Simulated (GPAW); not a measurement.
Records of electronic-structure calculations.

**O/Co(0001): work function by functional and basis**

The cell holds 5 atoms: 4 Co and 1 O. Its edges and angles: a = 2.510 Å, b = 2.510 Å, c = 23.366 Å, α = 90.0°, β = 90.0°, γ = 60.0°. Vacuum lies along c.

| Property | Result |
| --- | --- |
| method | GPAW, PAW setups; slab in vacuum (and 2 further levels or steps) |
| program | GPAW 26.7.0 |
| settings of one run | mode pw, cutoff 500 eV, PBE, k mesh (14, 14), fermi-dirac smearing, smearing width 0.1 eV, nbands 160, dipole on, probe 5.8 Å, collinear spin, starting moments 1.7 1.7 1.7 1.7 0 μB |
| cost | 10 runs, 3.9 h in all on 1 thread of Arm Neoverse N1, shared host (the runs of this entry) |
| notes | One magnetic start was tried; another order may lie lower. The in-plane lattice was kept as typed, which isn’t the functional’s own and leaves some strain; spin-orbit coupling and temperature are left out. |
| work function, upper and lower face | 6.809 and 4.960 eV |
| dipole along the normal | -0.0556 e Å |

With plane waves and PBE the work function is 6.81 eV on the upper face and 4.96 eV on the lower. The two faces differ by 1.8 eV, the step that the slab's dipole makes (e p/(ε0 A) gives 1.8 eV), so the dipole layer is needed.

[Hosts, paths, dates, database ids (printed as entryN), source tags and the programs' standing remarks are cut or masked in the printed files.]
